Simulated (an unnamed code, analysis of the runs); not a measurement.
# linear Ge chain: one bond drawn out, part 3 of 3

Wanted: the passage from contact to tunnelling in a linear Ge chain.

unnamed code; DFT PBE, plane waves, PAW; relaxation of a chain's period (the session's first sound run).

So far, conductance of the junction (G₀): step 4 (transmission, stretch of the bond -0.2 Å) 2.93; step 7 (stretch of the bond 0.7 Å) 2.07; step 8 (stretch of the bond 1.2 Å) 0.983; step 9 (stretch of the bond 1.8 Å) 0.286; step 11 (stretch of the bond 2.5 Å) 0.0590.

## 12. Transmission, stretch of the bond 3.3 Å

The bond is now opened by 3.3 Å, the other bonds kept.

The cell differs from the one that the last finished run ended in (c 33.126 → 33.926 Å).

input.yaml reads:

```yaml
crystal:
  lattice:
    - [7.5, 0.0, 0.0]
    - [0.0, 7.5, 0.0]
    - [0.0, 0.0, 33.9259060491]
  atoms:
    - { symbol: Ge, position: [0.5, 0.5, 0.0] }
    - { symbol: Ge, position: [0.5, 0.5, 0.069440708] }
    - { symbol: Ge, position: [0.5, 0.5, 0.138881415] }
    - { symbol: Ge, position: [0.5, 0.5, 0.208322123] }
    - { symbol: Ge, position: [0.5, 0.5, 0.277762831] }
    - { symbol: Ge, position: [0.5, 0.5, 0.347203539] }
    - { symbol: Ge, position: [0.5, 0.5, 0.513915046] }
    - { symbol: Ge, position: [0.5, 0.5, 0.583355754] }
    - { symbol: Ge, position: [0.5, 0.5, 0.652796461] }
    - { symbol: Ge, position: [0.5, 0.5, 0.722237169] }
    - { symbol: Ge, position: [0.5, 0.5, 0.791677877] }
    - { symbol: Ge, position: [0.5, 0.5, 0.861118585] }
    - { symbol: Ge, position: [0.5, 0.5, 0.930559292] }
kpoints:
  mp_grid: { grid: [1, 1, 4] }
scf:
  occupations: { method: fermi_dirac, width: 0.05 }
hamiltonian:
  xc: pbe
output:
  transmission:
    e_range: [-2, 2]
    de: 0.035
    kmesh: [1, 1]
    reduced_basis: true
    leads: [[12, 0]]
  dos: { projected: true, e_range: [-4, 3] }
  write_potential: true
  write_density: true
  volumetric_format: npy
```

Started as:

```sh
$ dft run input.yaml --threads 4 --pin off --max-ram 8192MiB --backend cpu --events-out ev --progress --plain --runs-dir out
```

Run time: 24 s. Hardware: 4 threads of Intel Xeon Platinum 8488C (Sapphire Rapids), shared host; peak memory 3.3 GiB; 88 s of CPU time.

The conductance is 0.00958 G₀, with 3 channels a spin open in the lead. The conductance is 0.16 times that of the last run that gave one. The lead's Hamiltonian steps by 116.7 meV, which the program calls too much for a lead. The largest term of the program's error estimate is 14 %.

## 13. Transmission between the leads, stretch of the bond 4.2 Å

The bond is now opened by 4.2 Å, the other bonds kept.

The cell differs from the one that the last finished run ended in (c 33.926 → 34.826 Å).

input.yaml, the sections that differ from step 12:

```yaml
crystal:
  lattice:
    - [7.5, 0.0, 0.0]
    - [0.0, 7.5, 0.0]
    - [0.0, 0.0, 34.8259060491]
  atoms:
    - { symbol: Ge, position: [0.5, 0.5, 0.0] }
    - { symbol: Ge, position: [0.5, 0.5, 0.067646163] }
    - { symbol: Ge, position: [0.5, 0.5, 0.135292327] }
    - { symbol: Ge, position: [0.5, 0.5, 0.20293849] }
    - { symbol: Ge, position: [0.5, 0.5, 0.270584653] }
    - { symbol: Ge, position: [0.5, 0.5, 0.338230816] }
    - { symbol: Ge, position: [0.5, 0.5, 0.526476857] }
    - { symbol: Ge, position: [0.5, 0.5, 0.59412302] }
    - { symbol: Ge, position: [0.5, 0.5, 0.661769184] }
    - { symbol: Ge, position: [0.5, 0.5, 0.729415347] }
    - { symbol: Ge, position: [0.5, 0.5, 0.79706151] }
    - { symbol: Ge, position: [0.5, 0.5, 0.864707673] }
    - { symbol: Ge, position: [0.5, 0.5, 0.932353837] }
# kpoints, scf, hamiltonian, output: as in step 12
```

The job ended after 23 s (4 threads; peak memory 3.3 GiB; 84 s of CPU time).

The conductance is 0.00126 G₀, with 3 channels a spin open in the lead. The conductance is 0.13 times that of the last run that gave one. The lead's Hamiltonian steps by 116.8 meV, which the program calls too much for a lead. The largest term of the program's error estimate is 21 %.

## 14. Side by side

Times are for 4 threads of Intel Xeon Platinum 8488C (Sapphire Rapids), shared host. Results by setting:

```
no.  stretch of the bond (Å)  conductance at 300 K (G₀)  time  memory (GiB)
  1                     -0.2                      2.927  23 s           3.0
  2                      0.3                      2.816  24 s           3.0
  3                      0.7                      2.074  23 s           3.0
  4                      1.2                     0.9827  24 s           3.1
  5                      1.8                     0.2859  25 s           3.1
  6                      2.5                    0.05903  25 s           3.2
  7                      3.3                   0.009580  24 s           3.3
  8                      4.2                   0.001256  23 s           3.3
```

The runs together. The transmission by energy, zero at the Fermi level:

```
energy (eV)   -0.2    0.3    1.2     1.8      3.3      4.2
     -2.000  0.966  0.917  0.263  0.0673  0.00145   1.4e-4
     -1.790  0.968  0.921  0.276  0.0730  0.00169   1.7e-4
     -1.615  0.969  0.923  0.285  0.0778  0.00192   2.0e-4
     -1.405  0.970  0.925  0.297  0.0838  0.00223   2.4e-4
     -1.195  0.971  0.927  0.309  0.0905  0.00261   2.9e-4
     -0.985   2.26   1.74  0.347   0.102  0.00312   3.6e-4
     -0.810   2.71   2.34  0.434   0.122  0.00377   4.5e-4
     -0.600   2.79   2.50  0.503   0.142  0.00460   5.7e-4
     -0.390   2.88   2.67  0.610   0.171  0.00573   7.3e-4
     -0.215   2.92   2.79  0.829   0.230  0.00746   9.5e-4
     -0.075   2.93   2.82  0.977   0.280  0.00908  0.00117
     -0.040   2.93   2.82  0.990   0.286  0.00937  0.00121
     -0.005   2.93   2.82  0.991   0.288  0.00960  0.00125
      0.205   2.91   2.78  0.879   0.264   0.0103  0.00146
      0.415   2.89   2.73  0.785   0.247   0.0112  0.00173
      0.590   2.88   2.70  0.765   0.249   0.0126  0.00204
      0.800   2.87   2.69  0.773   0.261   0.0146  0.00254
      1.010   2.87   2.68  0.780   0.273   0.0172  0.00318
      1.185   2.86   2.67  0.777   0.281   0.0196  0.00385
      1.395   2.85   2.66  0.776   0.293   0.0232  0.00492
      1.605   2.85   2.65  0.793   0.311   0.0280  0.00640
      1.815   2.85   2.67  0.835   0.338   0.0345  0.00854
```

## 15. The trend

This step: exponential fit of the tunnelling conductance (analysis of the runs above).

A straight line through the logarithm tests for exponential decay.

Conductance of the junction against stretch of one bond:

```
stretch of one bond (Å)  conductance of the junction (G₀)
                  1.800                             0.286
                  2.500                            0.0590
                  3.300                           0.00958
                  4.200                           0.00126
```

Least-squares line through the logarithm of the conductance of the junction (ln values against stretch of one bond). The fit:

```
 slope  intercept  r.m.s. residual  points
-2.263      2.823         0.003124       4
```

By hand, from the two widest gaps: β = ln(0.00958 / 0.00126) / 0.9 Å = 2.26 per Å. With G ∝ exp(−2κd), κ = 1.129 Å⁻¹, and a flat barrier of ħ²κ²/2m = 3.81 eV·Å² × κ² = 4.85 eV would give it.

## 16. A repeat with changed settings

This step: DFT PBE, plane waves, PAW; transmission of a junction in a chain; changed: hamiltonian.pseudopotentials = {"kind": "paw", "source": "jth"}, crystal.symmetry = {"detect": false} (unnamed code).

The atoms of the transmission run (1.2 Å) are kept and the input is varied, to see whether the result depends on it.

input.yaml, the sections that differ from step 13:

```yaml
crystal:
  lattice:
    - [7.5, 0.0, 0.0]
    - [0.0, 7.5, 0.0]
    - [0.0, 0.0, 31.8259060491]
  atoms:
    - { symbol: Ge, position: [0.5, 0.5, 0.0] }
    - { symbol: Ge, position: [0.5, 0.5, 0.074022682] }
    - { symbol: Ge, position: [0.5, 0.5, 0.148045364] }
    - { symbol: Ge, position: [0.5, 0.5, 0.222068046] }
    - { symbol: Ge, position: [0.5, 0.5, 0.296090729] }
    - { symbol: Ge, position: [0.5, 0.5, 0.370113411] }
    - { symbol: Ge, position: [0.5, 0.5, 0.481841225] }
    - { symbol: Ge, position: [0.5, 0.5, 0.555863907] }
    - { symbol: Ge, position: [0.5, 0.5, 0.629886589] }
    - { symbol: Ge, position: [0.5, 0.5, 0.703909271] }
    - { symbol: Ge, position: [0.5, 0.5, 0.777931954] }
    - { symbol: Ge, position: [0.5, 0.5, 0.851954636] }
    - { symbol: Ge, position: [0.5, 0.5, 0.925977318] }
  symmetry: { detect: false }
hamiltonian:
  xc: pbe
  pseudopotentials: { kind: paw, source: jth }
# kpoints, scf, output: as in step 13
```

Wall time 1.4 s (4 threads); peak memory 0.52 GiB.

The program refused the input before any cycle.

The program's message: “Error: memory limit exceeded: the `transmission` phase of `transmission` needs 8.01 GiB against the run's memory maximum of 8.00 GiB; largest carriers: transmission 6.55 GiB, source scf state 0.73 GiB …”

## 17. Results

| Property | Result |
| --- | --- |
| conductance, bond stretched by -0.2 Å | 2.93 G₀ |
| conductance, bond stretched by 0.3 Å | 2.82 G₀ |
| conductance, bond stretched by 0.7 Å | 2.07 G₀ |
| conductance, bond stretched by 1.2 Å | 0.983 G₀ |
| conductance, bond stretched by 1.8 Å | 0.286 G₀ |
| conductance, bond stretched by 2.5 Å | 0.0590 G₀ |
| conductance, bond stretched by 3.3 Å | 0.00958 G₀ |
| conductance, bond stretched by 4.2 Å | 0.00126 G₀ |
| mean slope of −ln G over the 4 widest gaps | 2.26 per Å, one decade in 1.02 Å |

The conductance falls from 2.93 G₀ to 0.00126 G₀ as the bond goes from -0.2 to 4.2 Å of stretch. If the last points tunnel through a flat barrier, the slope of 2.26 per Å, fitted over the 4 widest gaps, answers to an apparent barrier of 4.9 eV; this is no work function, since the chain's confinement and orbital character enter. The other bonds were kept at the relaxed length, so the jump to contact of a real chain is absent. Transport is coherent and elastic here: the atoms are frozen, so scattering by vibrations plays no part. In 7 runs the program finds the step of the lead's Hamiltonian too large, so longer leads may change the transmission. One term of the program's error estimate for a conductance, of a junction or of the perfect wire, reaches 21 % in this session. The lead's cell of one atom keeps the chain straight and evenly spaced; a zigzag or dimerised form may lie lower.

[Logs are printed without paths, hosts, clocks, repeated set-up lines and the standing remarks that a program may print on its own settings, such as how far it seeks lower states.]

[Hosts, paths, dates, database ids (printed as entryN), source tags and the programs' standing remarks are cut or masked in the printed files.]
